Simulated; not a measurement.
# Lattice dynamics of HgSe (model cell, started as NiAs type), part 3 of 3

How does HgSe (model cell, started as NiAs type) vibrate, and is this structure a minimum?

DFT PBEsol, scalar-relativistic, plane waves, PAW; PAW set soft_1.

So far. Step 3 (Relaxing to small forces for the phonons): The forces vanish by symmetry and the pressure is 0.000 GPa, within the tolerances set. The cell now holds 23.27 Å³/atom. Step 4 (Modes at Γ): Before it was imposed, the acoustic sum rule was missed by 7.2e-5 eV/Å². Small misses are needed for a sound result but don't prove that mesh and cutoff are converged. The lowest optical mode is real, 45.7 cm⁻¹. The relaxed cell has a = 3.964, c = 6.842 Å (conventional setting).

The structure was built from a prototype and need not be the compound's stable phase.

## Step 5: Response at finite wavevector

Stability and thermal properties need the whole zone. Linear response on a 3×3×2 q mesh gives force constants as far as a supercell of that size would.

Contents of input.yaml:

```yaml
crystal:
  lattice:
    - [3.9637166723, 0.0, 0.0]
    - [-1.9818583362, 3.4326793316, 0.0]
    - [0.0, 0.0, 6.8417524942]
  atoms:
    - { symbol: Hg, position: [0.0, 0.0, 0.0] }
    - { symbol: Hg, position: [0.0, 0.0, 0.5] }
    - { symbol: Se, position: [0.3333333333, 0.6666666667, 0.25] }
    - { symbol: Se, position: [0.6666666667, 0.3333333333, 0.75] }
kpoints:
  mp_grid: { grid: [12, 12, 6] }
hamiltonian:
  xc: pbesol
  pseudopotentials: { kind: paw, paw: { folder: soft_1 }, xc_functional: pbe }
scf:
  occupations: { method: methfessel_paxton, width: 0.2 }
output:
  eigenvalues: true
phonons:
  method: dfpt
  qmesh: [3, 3, 2]
  temperatures: { t_max: 1000, t_step: 50 }
  qpath:
    path:
      - [[0.0, 0.0, 0.0], [0.5, 0.0, 0.0], [0.33333333, 0.33333333, 0.0], [0.0, 0.0, 0.0], [0.0, 0.0, 0.5], [0.5, 0.0, 0.5], [0.33333333, 0.33333333, 0.5], [0.0, 0.0, 0.5]]
      - [[0.5, 0.0, 0.5], [0.5, 0.0, 0.0]]
      - [[0.33333333, 0.33333333, 0.5], [0.33333333, 0.33333333, 0.0]]
    npoints: 10
```

The run is started by

```
$ dft run input.yaml --threads 4 --pin off --max-ram 10240MiB --backend cpu --events-out ev --progress --plain --runs-dir out
```

Numbers of over 12 decimals in the logs are rounded to 6 here.

The program printed:

```text
Warning: phonons: the dynamical matrix that this run interpolates holds no multipole term above the dipole-dipole one, and a site of this crystal is no centre of inversion, so its interpolated transverse optical and acoustic branches and sound speeds can stay off near Gamma, and the density of states and the thermodynamics with them. What a run solves at a wave vector of phonons.qpoints, Gamma apart, where the deck admits one, is free of this, and under fd what a larger phonons.supercell samples
[...]
Crystal: 4 atoms, lattice volume = 93.090 Å³
Basis set: ecut = 420 eV, 1823 PW (Γ), exchange–correlation on 54×54×96 points (8 copies of the dense FFT grid, shifted against one another)
Bands: 44, of which v1, the nominal top of the filled ones, is band 36 counted from 1 (35 counted from 0)
Symmetry: 24 space group operations
k-points: 76 of 864
[...]
SCF iter   1: F=—  HF=-38188.868853 eV  |F-HF|=—  |Δ(HF+E_count)|=         —  Δρ=3.25e-2  dr2=9.32e-1  ethr=3.10e-3  ⟨swp⟩=6.8  Hψ=11943  notcnv=0  defer=2
[...]
SCF iter   9: F=-38188.517937 eV  HF=-38188.517937 eV  |F-HF|=1.46e-11  |Δ(HF+E_count)|=  1.60e-10  S|Δr|=    0.00e0  Δρ=7.37e-8  dr2=2.87e-12  ethr=1.00e-12  ⟨swp⟩=11.3  Hψ=18694  notcnv=0
SCF 1 converged in 9 iterations: F = -38188.517937 eV  dr2 = 2.87e-12
[...]
SCF iter   3: F=-38188.517937 eV  HF=-38188.517937 eV  |F-HF|=7.28e-12  |Δ(HF+E_count)|=  2.18e-11  S|Δr|=    0.00e0  Δρ=5.74e-8  dr2=2.30e-12  ethr=1.00e-12  ⟨swp⟩=3.8  Hψ=11023  notcnv=0
SCF 2 converged in 3 iterations: F = -38188.517937 eV  dr2 = 2.30e-12
[...]
phonons: the bands overlap, so this run is a metal and interpolates without the dipole-dipole term. If the crystal is really an insulator or semiconductor, its LO-TO splitting is missing
NSCF: frozen V_eff on 76 k-points
[...]
DFPT response loops at q = (0, 0, 0) (fractional): preconditioner auto → Kerker (q_TF=auto, 2.614 Å⁻¹) (partly filled bands, converged f_vac=0.041); β = 1.00, the filter's whole step (`scf.mixing.beta` (0.50) is not read by the response loops under this deck's `scf.mixing.preconditioner`; to damp them name `kerker` or `kerker_dos`, under which they read `scf.mixing.beta`, and type it under 1.00, their step now; both keys bind the ground state too); Broyden in place of MSR1
[...]
SCF converged after 9 iterations
[...]
Free energy (F): -38188.517937 eV
[...]
Internal energy: -38188.518735 eV  (E = F + TS)
E sigma→0 (E₀):  -38188.518137 eV
Entropy (-TS):   0.000798 eV (0.199 meV/atom)
Fermi energy:    11.343055 eV
[...]
--- Band table (eV; the first three rows and the last of 76) ---
  k-point 0: bands = [... 32 lower, 9.9231, 10.3229, 10.3229, 11.5991, 11.5991, 14.0734, 16.5661, 17.3928, ... 4 higher]
  k-point 1: bands = [... 32 lower, 10.4163, 10.4163, 11.0239, 11.5204, 11.5204, 14.0489, 16.5028, 17.4520, ... 4 higher]
  k-point 2: bands = [... 32 lower, 10.6646, 10.6646, 11.3007, 11.3007, 12.1660, 13.8065, 16.5618, 17.6358, ... 4 higher]
  k-point 75: bands = [... 32 lower, 7.8848, 7.8848, 11.1144, 11.1144, 12.9412, 12.9412, 14.8296, 14.8296, ... 4 higher]
--- Phonons (Γ-DFPT): 4 representative perturbations + reference (Σ response iterations 14) ---
  ASR residual: 7.304e-5 → 0.000e0 eV/Å²; symmetrization residual: 7.506e-6 eV/Å²
  ASR residual per site (eV/Å²): 3.22e-5 3.22e-5 7.30e-5 7.30e-5
[...]
--- Phonons (arbitrary-q DFPT): 6 irreducible q on the 3×3×2 mesh ---
  q = [0.0000, 0.0000, 0.0000] (star 1, of the zone-centre solve; hermiticity 3.11e-6, symmetrization 3.05e-10): -0.00 -0.00 0.00 45.72 45.72 50.06 50.06 85.02 97.71 97.71 105.00 128.91
  q = [0.0000, 0.0000, -0.5000] (star 1, 4 solved perturbations in 590 linear systems a pass and spin channel, the states on 242 of 864 k-point pairs; hermiticity 1.29e-6, symmetrization 3.98e-9): -8.79 -8.79 -8.79 -8.79 73.61 73.61 81.15 81.15 81.15 81.15 116.05 116.05
[...]
sum rule: each row above includes the acoustic sum rule's correction from the zone centre's row sums; it moved no ω² by more than (0.50 cm⁻¹)²
  mesh force constants: q→R imaginary residual 0.00e0; ASR residual 7.304e-5 → 0.000e0 eV/Å²; symmetrization residual 3.553e-15 eV/Å²
  interpolated dispersion: 93 rows × 12 modes
  density of states and harmonic sums: on the 18×18×10 q-mesh, interpolated from the force constants of a 3×3×2 supercell (no non-analytic term)
  largest difference from the sums on the solved wave vectors: F 1.29e-1 eV, S 1.59e-4 and C_V 3.36e-5 eV/K
  zero-point energy: 0.056209 eV/cell   skipped modes (ω ≤ 0): 138, of them read as no rigid motion or as one in doubt: 135 (5.867e-1 modes/cell left out, lowest -52.23 cm⁻¹)   left out of the sums: 4.90e-2 of the cell's modes: C_V's classical limit lies that fraction below 3 k_B per atom; for a crystal, a wire or a layer, F and S can be off by more, and a phonons.interpolated_qmesh denser along its periods is the remedy for the sampling
```

It took 14 min on 4 threads of Arm Neoverse V2, shared host; peak memory 3.9 GiB; 56 min of CPU time.

This step gave:

| Quantity | Value |
| --- | --- |
| sum-rule residual before enforcement | 7.30e-5 eV/Å² |
| lowest frequency on the path | -52.34 cm⁻¹ |
| highest frequency on the path or at a solved wavevector | 156.3 cm⁻¹ |
| lowest mode on the q mesh (acoustic modes at Γ apart) | -49.67 cm⁻¹ |

Frequencies (cm⁻¹) solved at each irreducible wavevector; negative means imaginary. Frequencies by wavevector, by row:

| q in reciprocal lattice units | star | mode 1 | mode 2 | mode 3 | mode 4 | mode 10 | mode 11 | mode 12 |
| --- | --- | --- | --- | --- | --- | --- | --- | --- |
| 0 0 0 | 1 | 0 | 0 | 0 | 45.7 | 97.7 | 105 | 128.9 |
| 0 0 -0.5 | 1 | -8.8 | -8.8 | -8.8 | -8.8 | 81.2 | 116 | 116 |
| 0 0.3333 0 | 6 | -49.7 | 24.7 | 37.1 | 45.9 | 125.1 | 132.9 | 143.2 |
| 0 0.3333 -0.5 | 6 | 35.3 | 35.3 | 43.7 | 43.7 | 94.4 | 138.8 | 138.8 |
| 0.3333 0.3333 0 | 2 | 49.8 | 50.9 | 50.9 | 54.6 | 128.2 | 128.2 | 139 |
| 0.3333 0.3333 -0.5 | 2 | -44.6 | -44.6 | 43.2 | 43.2 | 135.1 | 149.4 | 149.4 |

Interpolated from a 3×3×2 q mesh. The phonon branches at the labelled points (cm⁻¹):

| point | branch 1 | branch 2 | branch 3 | branch 4 | branch 9 | branch 10 | branch 11 | branch 12 |
| --- | --- | --- | --- | --- | --- | --- | --- | --- |
| Γ | 0 | 0 | 0 | 46 | 98 | 98 | 105 | 129 |
| halfway | -39 | 21 | 37 | 48 | 113 | 114 | 130 | 134 |
| M | -52 | 26 | 41 | 41 | 126 | 129 | 136 | 156 |
| halfway | -17 | 44 | 45 | 49 | 118 | 126 | 136 | 151 |
| K | 50 | 51 | 51 | 55 | 126 | 128 | 128 | 139 |
| halfway | -42 | 32 | 49 | 55 | 105 | 122 | 132 | 137 |
| Γ | 0 | 0 | 0 | 46 | 98 | 98 | 105 | 129 |
| halfway | -9 | -9 | 25 | 25 | 93 | 96 | 96 | 127 |
| A | -9 | -9 | -9 | -9 | 81 | 81 | 116 | 116 |
| halfway | 29 | 29 | 39 | 39 | 98 | 98 | 125 | 125 |
| L | 40 | 40 | 50 | 50 | 99 | 99 | 153 | 153 |
| halfway | 19 | 19 | 41 | 41 | 123 | 123 | 151 | 151 |
| H | -45 | -45 | 43 | 43 | 135 | 135 | 149 | 149 |
| halfway | 29 | 29 | 42 | 42 | 119 | 119 | 123 | 123 |
| A | -9 | -9 | -9 | -9 | 81 | 81 | 116 | 116 |
| jump to L | 40 | 40 | 50 | 50 | 99 | 99 | 153 | 153 |
| halfway | -20 | 31 | 44 | 47 | 111 | 119 | 146 | 155 |
| M | -52 | 26 | 41 | 41 | 126 | 129 | 136 | 156 |
| jump to H | -45 | -45 | 43 | 43 | 135 | 135 | 149 | 149 |
| halfway | 34 | 34 | 49 | 51 | 130 | 138 | 142 | 142 |
| K | 50 | 51 | 51 | 55 | 126 | 128 | 128 | 139 |

Tetrahedra on a 18×18×10 mesh, mean over bins of 2 cm-1. Interpolated from a 3×3×2 q mesh. The phonon density of states by wavenumber; read off at these points:

| wavenumber (cm⁻¹) | phonon density of states (1/cm⁻¹/cell) |
| --- | --- |
| -53.0 | 2.0e-5 |
| -47.0 | 0.00811 |
| -41.0 | 0.017 |
| -35.0 | 0.0247 |
| -31.0 | 0.0189 |
| -25.0 | 0.0101 |
| -19.0 | 0.0074 |
| -13.0 | 0.00682 |
| -7.0 | 0.00813 |
| -1.0 | 0.00868 |
| 3.0 | 0.00929 |
| 9.0 | 0.0123 |
| 15.0 | 0.0185 |
| 21.0 | 0.0314 |
| 27.0 | 0.062 |
| 33.0 | 0.0895 |
| 37.0 | 0.109 |
| 43.0 | 0.164 |
| 45.0 | 0.174 |
| 49.0 | 0.141 |
| 55.0 | 0.105 |
| 57.0 | 0.199 |
| 61.0 | 0.138 |
| 67.0 | 0.0636 |
| 71.0 | 0.0628 |
| 77.0 | 0.185 |
| 83.0 | 0.0548 |
| 89.0 | 0.0687 |
| 95.0 | 0.0360 |
| 101.0 | 0.0655 |
| 105.0 | 0.062 |
| 111.0 | 0.0616 |
| 117.0 | 0.0639 |
| 123.0 | 0.0825 |
| 125.0 | 0.118 |
| 129.0 | 0.0962 |
| 135.0 | 0.0567 |
| 139.0 | 0.0460 |
| 145.0 | 0.0546 |
| 149.0 | 0.0973 |
| 151.0 | 0.0774 |
| 157.0 | 2.0e-4 |

The partial phonon density of states has structure finer than the step of the table below, so its rows give means over 10 cm⁻¹, whole bins alone (the curve runs from -62.4 to 170 cm⁻¹). Peaks (cm⁻¹: height): Hg 46.0: 0.117, 57.7: 0.141, 76.8: 0.118; Se -34.6: 0.0238, 43.1: 0.0415, 126.6: 0.0966, 150.0: 0.0699.

Phonopy on the run's constants, 17x17x9 mesh, Gaussian sigma 2.0 cm-1. Interpolated from a 3×3×2 q mesh. Table of partial phonon density of states by wavenumber; means over each step; values in 1/cm⁻¹/cell:

| wavenumber (cm⁻¹) | Hg | Se |
| --- | --- | --- |
| -50 | 2.9e-4 | 0.00551 |
| -40 | 0.00136 | 0.0172 |
| -30 | 0.00149 | 0.0166 |
| -20 | 0.00144 | 0.00850 |
| -10 | 0.00195 | 0.00346 |
| 0 | 0.00125 | 0.00114 |
| 10 | 0.00710 | 0.00611 |
| 20 | 0.0180 | 0.0123 |
| 30 | 0.0544 | 0.0255 |
| 40 | 0.0947 | 0.0372 |
| 50 | 0.100 | 0.0262 |
| 60 | 0.102 | 0.0252 |
| 70 | 0.0503 | 0.0241 |
| 80 | 0.0750 | 0.0262 |
| 90 | 0.0258 | 0.0290 |
| 100 | 0.0172 | 0.0406 |
| 110 | 0.0130 | 0.0461 |
| 120 | 0.0117 | 0.0628 |
| 130 | 0.0106 | 0.0838 |
| 140 | 0.00492 | 0.0455 |
| 150 | 0.00624 | 0.0536 |
| 160 | 4.8e-4 | 0.00337 |

Symmetry leaves 6 wavevectors to solve. The lowest mode among them, the acoustic zeros apart, lies at q = (0, 0.333, 0) and is imaginary, 49.7i cm⁻¹, so the energy falls along it.

## Step 6: Another isotope

An isotope changes the mass and not the force constants, so no new electronic calculation is needed; the shifts show which modes move this element.

The same force constants with the mass of Se changed from 78.971 to 81.917 u (phonopy, no LO-TO term). Both lists are sorted by frequency; levels can cross, so a row need not hold one and the same mode. Modes under 3 cm⁻¹ are left out. Isotope shifts, by row, the first 40 of 45 rows:

| q | rank | natural mass (cm⁻¹) | changed mass (cm⁻¹) |
| --- | --- | --- | --- |
| 0 0 0 | 4 | 45.72 | 44.89 |
| 0 0 0 | 5 | 45.72 | 44.89 |
| 0 0 0 | 6 | 50.06 | 50.06 |
| 0 0 0 | 7 | 50.06 | 50.06 |
| 0 0 0 | 8 | 85.02 | 83.92 |
| 0 0 0 | 9 | 97.71 | 96.44 |
| 0 0 0 | 10 | 97.71 | 96.44 |
| 0 0 0 | 11 | 105 | 105 |
| 0 0 0 | 12 | 128.9 | 126.6 |
| 0 0 -0.5 | 1 | -8.79 | -8.72 |
| 0 0 -0.5 | 2 | -8.79 | -8.72 |
| 0 0 -0.5 | 3 | -8.79 | -8.72 |
| 0 0 -0.5 | 4 | -8.79 | -8.72 |
| 0 0 -0.5 | 5 | 73.61 | 73.34 |
| 0 0 -0.5 | 6 | 73.61 | 73.34 |
| 0 0 -0.5 | 7 | 81.15 | 80.3 |
| 0 0 -0.5 | 8 | 81.15 | 80.3 |
| 0 0 -0.5 | 9 | 81.15 | 80.3 |
| 0 0 -0.5 | 10 | 81.15 | 80.3 |
| 0 0 -0.5 | 11 | 116 | 114.4 |
| 0 0 -0.5 | 12 | 116 | 114.4 |
| 0 0.3333 0 | 1 | -49.67 | -48.85 |
| 0 0.3333 0 | 2 | 24.66 | 24.55 |
| 0 0.3333 0 | 3 | 37.1 | 36.48 |
| 0 0.3333 0 | 4 | 45.94 | 45.85 |
| 0 0.3333 0 | 5 | 55.63 | 55.63 |
| 0 0.3333 0 | 6 | 60.07 | 60 |
| 0 0.3333 0 | 7 | 60.84 | 60.64 |
| 0 0.3333 0 | 8 | 82.11 | 81.85 |
| 0 0.3333 0 | 9 | 119.8 | 118 |
| 0 0.3333 0 | 10 | 125.1 | 123.2 |
| 0 0.3333 0 | 11 | 132.9 | 130.7 |
| 0 0.3333 0 | 12 | 143.2 | 141.1 |
| 0 0.3333 -0.5 | 1 | 35.27 | 35.12 |
| 0 0.3333 -0.5 | 2 | 35.27 | 35.12 |
| 0 0.3333 -0.5 | 3 | 43.67 | 43.52 |
| 0 0.3333 -0.5 | 4 | 43.67 | 43.52 |
| 0 0.3333 -0.5 | 5 | 73.53 | 73.32 |
| 0 0.3333 -0.5 | 6 | 73.53 | 73.32 |
| 0 0.3333 -0.5 | 7 | 91.16 | 89.93 |

A mode of this element alone would shift by -1.81 %. The highest zone-centre frequency without the field goes from 128.9 to 126.6 cm⁻¹ (-1.8 %). The product of the frequency ratios over all optical modes at Γ is 0.910; the product rule, (m/m′)^(3k/2) (M′/M)^(3/2) with k = 2 such atoms and M the mass of the cell, gives 0.910.

## Step 7: What came out

```yaml
space_group_after_relaxation_within_0p01_a: P6_3/mmc
volume_per_atom: 23.3 Å³
electronic_character: no gap on this mesh
highest_optical_mode_at_the_zone_centre_no_lo_to_term: 129 cm⁻¹
lowest_optical_zone_centre_mode: 45.7 cm⁻¹
lowest_mode_on_the_q_mesh_acoustic_modes_at_gamma_apart: -49.7 cm⁻¹
highest_frequency_on_the_path_or_at_a_solved_wavevector: 156 cm⁻¹
imaginary_modes_on_the_3x3x2_q_mesh: yes
```

What this shows: Modes are clearly imaginary (beyond 10i cm⁻¹) at 2 of the 6 irreducible wavevectors, most at q = (0, 0.333, 0) (49.7i cm⁻¹), so this structure is not a minimum of the energy. The optical modes at Γ span 46 to 129 cm⁻¹. The highest mode in this list at Γ, 128.9 cm⁻¹, is mostly motion of Se (100 % of the kinetic energy). With no gap, or one that is small against the smearing, the frequencies hang on the k mesh and the smearing, most of all near Kohn anomalies. Spin-orbit coupling is left out, which can matter for the heavy elements here. The PAW files were made for PBE and serve the other functionals too. The starting cell was built on a prototype and not taken from a measurement, so the phase need not exist. These are harmonic frequencies at zero temperature: anharmonic shifts, linewidths and thermal expansion are left out.

[Logs are printed without paths, hosts, clocks, repeated set-up lines and the standing remarks that a program may print on its own settings, such as how far it seeks lower states.]

[Hosts, paths, dates, database ids (printed as entryN), source tags and the programs' standing remarks are cut or masked in the printed files.]
